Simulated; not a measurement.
# One crystal, many levels of theory: SnS (rocksalt (001) film, 3 layers)

Wanted: a ladder of band gaps for SnS (rocksalt (001) film, 3 layers), cheapest first.

Method: density functionals, hybrids and G0W0, plane waves, PAW.

**1. The starting structure**

The cell holds 6 atoms: 3 Sn and 3 S. Cell: a = 4.101 Å, b = 4.101 Å, c = 34.200 Å, α = 90.0°, β = 90.0°, γ = 90.0°. It derives from SnS. Vacuum lies along c.

Coordinates:

```cif
data_structure
_symmetry_space_group_name_H-M 'P 1'
_symmetry_Int_Tables_number 1
_cell_length_a 4.1012
_cell_length_b 4.1012
_cell_length_c 34.2000
_cell_angle_alpha 90.000
_cell_angle_beta 90.000
_cell_angle_gamma 90.000
_cell_volume 575.24
loop_
_atom_site_label
_atom_site_type_symbol
_atom_site_fract_x
_atom_site_fract_y
_atom_site_fract_z
_atom_site_occupancy
Sn1 Sn 0.00000 0.00000 0.41929 1
S2 S 0.50000 0.50000 0.41934 1
Sn3 Sn 0.50000 0.50000 0.50000 1
S4 S 0.00000 0.00000 0.50000 1
Sn5 Sn 0.00000 0.00000 0.58071 1
S6 S 0.50000 0.50000 0.58066 1
```

The structure was relaxed with PBEsol (ions only). The runs that relaxed it are not among those shown. The Coulomb interaction is cut off across the vacuum.

**2. PBEsol on the 6×6×1 mesh**

Levels along a band path, at the cheap level, show where the edges lie and whether the meshes to come will hold them.

This step: DFT, PBEsol, plane waves, PAW; PAW set soft_1.

input.yaml reads:

```yaml
crystal:
  lattice:
    - [4.1012193309, 0.0, 0.0]
    - [0.0, 4.1012193309, 0.0]
    - [0.0, 0.0, 34.2]
  atoms:
    - { symbol: Sn, position: [0.0, 0.0, 0.4192898877] }
    - { symbol: S, position: [0.5, 0.5, 0.4193366092] }
    - { symbol: Sn, position: [0.5, 0.5, 0.5] }
    - { symbol: S, position: [0.0, 0.0, 0.5] }
    - { symbol: Sn, position: [0.0, 0.0, 0.5807101123] }
    - { symbol: S, position: [0.5, 0.5, 0.5806633908] }
  periodic: [true, true, false]
kpoints:
  mp_grid: { grid: [6, 6, 1] }
  band_path:
    path: [[0, 0, 0], [0.5, 0, 0], [0.5, 0.5, 0], [0, 0.5, 0], [0, 0, 0]]
    npoints: 10
hamiltonian:
  xc: pbesol
  pseudopotentials: { kind: paw, paw: { folder: soft_1 }, xc_functional: pbe }
scf:
  occupations: { method: fermi_dirac, width: 0.02 }
  n_extra_bands: 6
output:
  eigenvalues: true
  write_density: true
  write_potential: true
  elf: true
  volumetric_format: npy
```

Started as:

```bash
$ dft run input.yaml --threads 8 --pin off --max-ram 17510MiB --backend cpu --events-out ev --progress --plain --runs-dir out
```

Numbers of over 12 decimals in the logs are rounded to 6 here.

The program printed:

```text
scf.n_extra_bands = 6 over 30 filled bands (N_el = 60.0): the run solves 36 bands
Engine: dft, aarch64-unknown-linux-gnu
Pseudopotentials: kind: paw
Pseudopotential: Sn, paw, valence charge 14, recommended cutoff 420 eV (normal), soft_1/Sn.paw
Pseudopotential: S, paw, valence charge 6, recommended cutoff 420 eV (normal), soft_1/S.paw
Functional definition: PBEsol
  exchange = pbesol_x
  correlation = pbesol_c
Crystal: 6 atoms, lattice volume = 575.244 Å³
Basis set: ecut = 420 eV, 11283 PW (Γ)
Bands: 36, of which v1, the nominal top of the filled ones, is band 30 counted from 1 (29 counted from 0)
Symmetry: 16 space group operations
Space group: P4/mmm (ITA 123), of the structure as read, at distance tolerance 8.3e-5 Å
k-points: 10 of 36
Non-local potential: Sn, projectors of the file, l = 0: 2, l = 1: 2, l = 2: 2, l = 3: 1
Non-local potential: S, projectors of the file, l = 0: 2, l = 1: 2, l = 2: 1
PAW form: soft (Blöchl's): semilocal exchange-correlation on the pseudo side does not see the compensation charge
PAW frozen core: Sn, regenerated for the run's functional, and the local potential with it (the file was generated under x = pbe(κ = 0.804, μ = 0.219515), c = pbe(β = 0.066725))
PAW frozen core: S, regenerated for the run's functional, and the local potential with it (the file was generated under x = pbe(κ = 0.804, μ = 0.219515), c = pbe(β = 0.066725))
PAW one-centre angular grid: Sn, 590 points (default); XC on 64 Gauss nodes
PAW one-centre angular grid: S, 110 points (default); XC on 64 Gauss nodes
Initial density: superposition of atomic densities (neutral atoms: chi_scale 0, normalization atom)
Initial wavefunctions: pseudopotential atomic-orbital guess
Functional: x = pbesol(κ = 0.804, μ = 0.123457), c = pbesol(β = 0.046)
SCF iter   1: F=—  HF=-20507.372953 eV  |F-HF|=—  |Δ(HF+E_count)|=         —  Δρ=1.65e-2  dr2=3.86e0  ethr=3.10e-3  ⟨swp⟩=18.7  Hψ=2611  notcnv=0
preconditioner: auto → Resta (q_TF=auto, 1.872 Å⁻¹)  ε∞=1.6  [insulator: Δε(μ)=0.523 eV  Ē_g=15.823 eV  σ=0.020 eV  W_gap=1.00  n_scr=64 (ndim 8)  ℏωp=12.0 eV  f_vac=0.703  D(μ)=0.00/eV (n_scr^D=0)  ε∞_Penn≈1.6  vacuum switching on, ρ_ref=1.8e-2 e/Å³]
SCF iter   2: F=—  HF=-20506.310520 eV  |F-HF|=—  |Δ(HF+E_count)|=    1.06e0  Δρ=7.02e-3  dr2=2.70e-1  ethr=3.10e-3  ⟨swp⟩=4.2  Hψ=775  notcnv=0  defer=13
SCF iter   3: F=—  HF=-20506.262594 eV  |F-HF|=—  |Δ(HF+E_count)|=   4.79e-2  Δρ=2.95e-3  dr2=4.99e-2  ethr=4.50e-4  ⟨swp⟩=3.5  Hψ=676  notcnv=0  defer=13
SCF iter   4: F=—  HF=-20506.266807 eV  |F-HF|=—  |Δ(HF+E_count)|=   4.21e-3  Δρ=1.05e-3  dr2=4.88e-2  ethr=8.32e-5  ⟨swp⟩=4.6  Hψ=728  notcnv=0  defer=13
SCF iter   5: F=—  HF=-20506.259430 eV  |F-HF|=—  |Δ(HF+E_count)|=   7.38e-3  Δρ=3.43e-4  dr2=8.43e-4  ethr=8.14e-5  ⟨swp⟩=3.8  Hψ=579  notcnv=0  defer=13
SCF iter   6: F=—  HF=-20506.259632 eV  |F-HF|=—  |Δ(HF+E_count)|=   2.02e-4  Δρ=2.44e-4  dr2=2.34e-4  ethr=1.40e-6  ⟨swp⟩=3.1  Hψ=803  notcnv=0  defer=13
SCF iter   7: F=—  HF=-20506.259666 eV  |F-HF|=—  |Δ(HF+E_count)|=   3.34e-5  Δρ=1.34e-4  dr2=1.20e-4  ethr=3.90e-7  ⟨swp⟩=3.0  Hψ=778  notcnv=0  defer=13
SCF iter   8: F=—  HF=-20506.259625 eV  |F-HF|=—  |Δ(HF+E_count)|=   4.12e-5  Δρ=4.58e-5  dr2=1.41e-5  ethr=2.01e-7  ⟨swp⟩=2.3  Hψ=635  notcnv=0  defer=13
SCF iter   9: F=—  HF=-20506.259735 eV  |F-HF|=—  |Δ(HF+E_count)|=   1.10e-4  Δρ=7.83e-6  dr2=5.44e-7  ethr=2.35e-8  ⟨swp⟩=2.8  Hψ=748  notcnv=0  defer=13
SCF iter  10: F=-20506.259735 eV  HF=-20506.259735 eV  |F-HF|=1.33e-8  |Δ(HF+E_count)|=   4.08e-8  Δρ=2.46e-6  dr2=3.16e-8  ethr=1.67e-10  ⟨swp⟩=18.4  Hψ=1721  notcnv=0
SCF 1 converged in 10 iterations: F = -20506.259735 eV  dr2 = 3.16e-8
[...]
NSCF: frozen V_eff on 41 k-points
WARN: The output density's exchange-correlation potential varies sharply where the density is thin. Do not read a vacuum level from v_tot or v_xc, or from such a field of the output density. On a cell that repeats whose density bears no net charge and no dipole along the vacuum's axis use v_es (v_loc + v_h of the components); under efield.dipole_correction with no amplitude use v_es + v_field, which holds any externa [...]
SCF converged after 10 iterations
Free energy (F): -20506.259735 eV
Harris-Foulkes:  -20506.259735 eV  (|F-HF|=1.33e-8)
Internal energy: -20506.259708 eV  (E = F + TS)
E sigma→0 (E₀):  -20506.259722 eV
Entropy (-TS):   -0.000026 eV (-0.004 meV/atom)
Fermi energy:    -3.961539 eV
--- Per-component energies (eV) ---
  E_band       = -1070.533543
  E_kinetic    = 811.186274
  E_local      = -117850.412506  (includes V_loc(G=0)·N_el)
  E_nonlocal   = 545.647709
  E_hartree    = 58449.970727
  E_xc         = -636.305516
  E_vxc        = -485.814429  (∫ρ·V_xc dr)
  E_paw        = -14659.085067  (= ΣΔE_a)
  E_vpaw       = -991.068118  (= ΣTr[D̂ρ^β])
  E_aug_tail   = 0.000866  (compensation charges beyond the density's cutoff)
  E_ewald      = 52831.697438
  E_core_change = 1.040367  (= ΣΔE_core)
  E_smearing   = -0.000026  (= −TS)
  E_closure    = 0.000000  (closes the sum)
  Σ components = -20506.259735   (vs F -20506.259735, Δ=0.00e0)
--- Band table (eV; the first three rows and the last of 10) ---
  k-point 0: bands = [... 26 lower, -6.8348, -6.8348, -6.2147, -5.9521, -2.2126, -2.0984, -1.1924 (-1.1924°), -0.2027 (-0.2250°), ... 2 higher]
  k-point 1: bands = [... 26 lower, -6.6907, -6.3207, -5.9035, -5.7241, -2.5739, -2.0168, -0.9920, -0.9813, ... 2 higher]
  k-point 2: bands = [... 26 lower, -6.4228, -5.4844, -5.2677, -4.5995, -3.4840, -2.5534, -2.4722, -2.1860, ... 2 higher]
  k-point 9: bands = [... 26 lower, -8.3216, -7.3541, -7.1408, -5.1956, -2.6607, -0.6562, -0.6562, -0.4484, ... 2 higher]
  ° read free of the cell's end (the report's vacuum.weakly_bound_levels)
```

The job ended after 6 s (8 threads of Arm Neoverse V1, shared host; peak memory 1.3 GiB; 44 s of CPU time).

Numbers from this step:

```yaml
filled_bands: 30
gap: 0.2725 eV
valence_top_at: k = (0.450, 0.000, 0.000)
conduction_bottom_at: X
least_direct_gap: 0.2894 eV
cell_height: 34.2 Å
thickness_between_outer_atoms: 5.521 Å
ionisation_potential_top_face: 4.089 eV
electron_affinity_top_face: 3.817 eV
```

The gap is indirect, with the least direct gap 0.017 eV higher.

**3. PBEsol+SOC on the 6×6×1 mesh**

Spin-orbit coupling can split or shift the edges; a non-collinear run measures by how much.

This step: DFT, PBEsol with spin-orbit coupling, plane waves, PAW; PAW set soft_1.

Edit input.yaml of step 2 so:

```diff
@@ -16,15 +16,19 @@
   band_path:
-    path: [[0, 0, 0], [0.5, 0, 0], [0.5, 0.5, 0], [0, 0.5, 0], [0, 0, 0]]
-    npoints: 10
+    path:
+      - [0.0, 0.0, 0.0]
+      - [0.5, 0.0, 0.0]
+      - [0.5, 0.5, 0.0]
+      - [0.0, 0.5, 0.0]
+      - [0.45, 0.0, 0.0]
+    npoints: 1
 hamiltonian:
   xc: pbesol
-  pseudopotentials: { kind: paw, paw: { folder: soft_1 }, xc_functional: pbe }
+  pseudopotentials: { kind: paw_fr, paw: { folder: soft_1 }, xc_functional: pbe }
 scf:
   occupations: { method: fermi_dirac, width: 0.02 }
-  n_extra_bands: 6
+  n_extra_bands: 12
+magnetization:
+  noncollinear: true
+  spin_orbit: true
 output:
   eigenvalues: true
-  write_density: true
-  write_potential: true
-  elf: true
-  volumetric_format: npy
```

The program printed:

```text
[...]
non-collinear run that drives no moment, with spin-orbit: no starting moment large enough to seed its density (crystal.atoms[].spin), no starting occupations that ask for one, no magnetisation constraint and no magnetic field, so the semilocal B_xc is pinned to zero
Crystal: 6 atoms, lattice volume = 575.244 Å³
Basis set: ecut = 420 eV, 11283 PW (Γ)
Bands: 72, of which v1, the nominal top of the filled ones, is band 60 counted from 1 (59 counted from 0)
Symmetry: 16 space group operations + 16 with time reversal
[...]
k-points: 10 of 36
Projection manifold: j_resolved (fully-relativistic pseudo-atomic orbitals)
[...]
SCF iter   1: F=—  HF=-20513.602017 eV  |F-HF|=—  |Δ(HF+E_count)|=         —  Δρ=1.64e-2  dr2=3.83e0  dr2_m=0.00e0 (ungated)  ethr=3.10e-3  |M|=0.00e0 ∫|m|=0.00e0 μB  |m|>n=0.0e0 m-floor=0.0e0 τ_xc=0.0e0  β_m=0.30  ⟨swp⟩=14.7  Hψ=2633  notcnv=0  defer=2
[...]
site 3: m = (+0.0000, +0.0000, +0.0000) μB, |m| = 0.0000 μB  (R = 1.14 Å)
  site 4: m = (+0.0000, +0.0000, +0.0000) μB, |m| = 0.0000 μB  (R = 1.14 Å)
  site 5: m = (+0.0000, +0.0000, +0.0000) μB, |m| = 0.0000 μB  (R = 1.14 Å)
Free energy (F): -20512.512027 eV
[...]
Internal energy: -20512.511726 eV  (E = F + TS)
E sigma→0 (E₀):  -20512.511877 eV
Entropy (-TS):   -0.000301 eV (-0.050 meV/atom)
Fermi energy:    -4.019849 eV
[...]
--- Band table (eV; the first three rows and the last of 10) ---
  k-point 0: bands = [... 56 lower, -6.2201, -6.2201, -5.9535, -5.9535, -2.2333, -2.2333, -2.1268, -2.1268, ... 8 higher]
  k-point 1: bands = [... 56 lower, -5.9140, -5.9140, -5.7212, -5.7212, -2.6019, -2.6019, -2.0597, -2.0597, ... 8 higher]
  k-point 2: bands = [... 56 lower, -5.2770, -5.2770, -4.6041, -4.6041, -3.5237, -3.5237, -2.6329, -2.6329, ... 8 higher]
  k-point 9: bands = [... 56 lower, -7.1397, -7.1397, -5.2015, -5.2015, -2.6824, -2.6824, -0.6567, -0.6567, ... 8 higher]
  ° read free of the cell's end (the report's vacuum.weakly_bound_levels)
[key lines of the parts left out:]
SCF converged after 10 iterations
Magnetization: |M| = 0.0000 μB,  M = (+0.0000, +0.0000, +0.0000) μB
```

Elapsed: 26 s, on 8 threads; peak memory 4 GiB.

This step gave:

```yaml
gap: 0.1744 eV
valence_top_at: X
conduction_bottom_at: X
least_direct_gap: 0.1744 eV
cell_height: 34.2 Å
thickness_between_outer_atoms: 5.521 Å
ionisation_potential_top_face: 4.107 eV
electron_affinity_top_face: 3.933 eV
```

The gap stands −0.10 eV against PBEsol.

**4. HSE06 on the 4×4×1 mesh**

HSE06 mixes in a quarter of exact exchange at short range. Exchange couples all pairs of k points, which makes a full band path dear, so levels are read on the mesh and at chosen points.

This step: DFT, HSE06, plane waves, PAW; PAW set soft_1.

Edit input.yaml of step 3 so:

```diff
@@ -14,3 +14,3 @@
 kpoints:
-  mp_grid: { grid: [6, 6, 1] }
+  mp_grid: { grid: [4, 4, 1] }
   band_path:
@@ -24,11 +24,12 @@
 hamiltonian:
-  xc: pbesol
-  pseudopotentials: { kind: paw_fr, paw: { folder: soft_1 }, xc_functional: pbe }
+  xc: hse06
+  pseudopotentials: { kind: paw, paw: { folder: soft_1 } }
 scf:
-  occupations: { method: fermi_dirac, width: 0.02 }
-  n_extra_bands: 12
-magnetization:
-  noncollinear: true
-  spin_orbit: true
+  occupations: { method: fixed }
+  n_extra_bands: 6
 output:
   eigenvalues: true
+  write_density: true
+  write_potential: true
+  elf: true
+  volumetric_format: npy
```

The program printed:

```text
[...]
davidson cushion auto → on  (no smearing: the cushion is to keep the highest requested band from converging to the state above it; pin scf.eigensolver.cushion to override)
Crystal: 6 atoms, lattice volume = 575.244 Å³
Basis set: ecut = 420 eV, 11283 PW (Γ)
Bands: 36, of which v1, the nominal top of the filled ones, is band 30 counted from 1 (29 counted from 0)
Symmetry: 16 space group operations
[...]
k-points: 6 of 16
[...]
k-point 0: bands = [... 26 lower, -7.4282, -7.4282, -6.6002, -6.4037, -1.8666, -1.7915, -0.7799, -0.1353, ... 2 higher]
  k-point 1: bands = [... 26 lower, -7.1204, -6.2656, -5.9424, -5.4043, -2.6700, -1.5359, -1.3321, -1.2842, ... 2 higher]
  k-point 2: bands = [... 26 lower, -6.8534, -4.9591, -4.4575, -4.1686, -3.4889, -3.3575, -2.7674, -2.7348, ... 2 higher]
  k-point 5: bands = [... 26 lower, -9.0324, -8.0128, -7.6406, -5.5743, -2.2730, -0.1999, -0.1999, 0.0949, ... 2 higher]
  the weakly bound empty levels are not read free of the cell's end (exact_exchange)
[key lines of the parts left out:]
Free energy (F): -20794.504032 eV
Fermi energy:    -4.168554 eV
```

Run time: 74 s. Hardware: 8 threads; peak memory 8.1 GiB.

Numbers from this step:

* gap: 0.6660 eV
* valence top at: k = (0.450, 0.000, 0.000)
* conduction bottom at: X
* least direct gap: 0.6796 eV
* ionisation potential (top face): 4.155 eV
* electron affinity (top face): 3.489 eV

The gap stands +0.39 eV against PBEsol.

(Part 1 of 2 ends here.)

[Paths, hosts, dates, memory and timing lines, banners, echoed tables and standing remarks are left out of the program output.]

[Logs are printed without paths, hosts, clocks, repeated set-up lines and the standing remarks that a program may print on its own settings, such as how far it seeks lower states.]

[Runs of the session that timed out or met a known fault of the program may be left out.]

[Cells called generated may have been cut or substituted from an entry of the Crystallography Open Database or the Materials Project.]

[Hosts, paths, dates, database ids (printed as entryN), source tags and the programs' standing remarks are cut or masked in the printed files.]
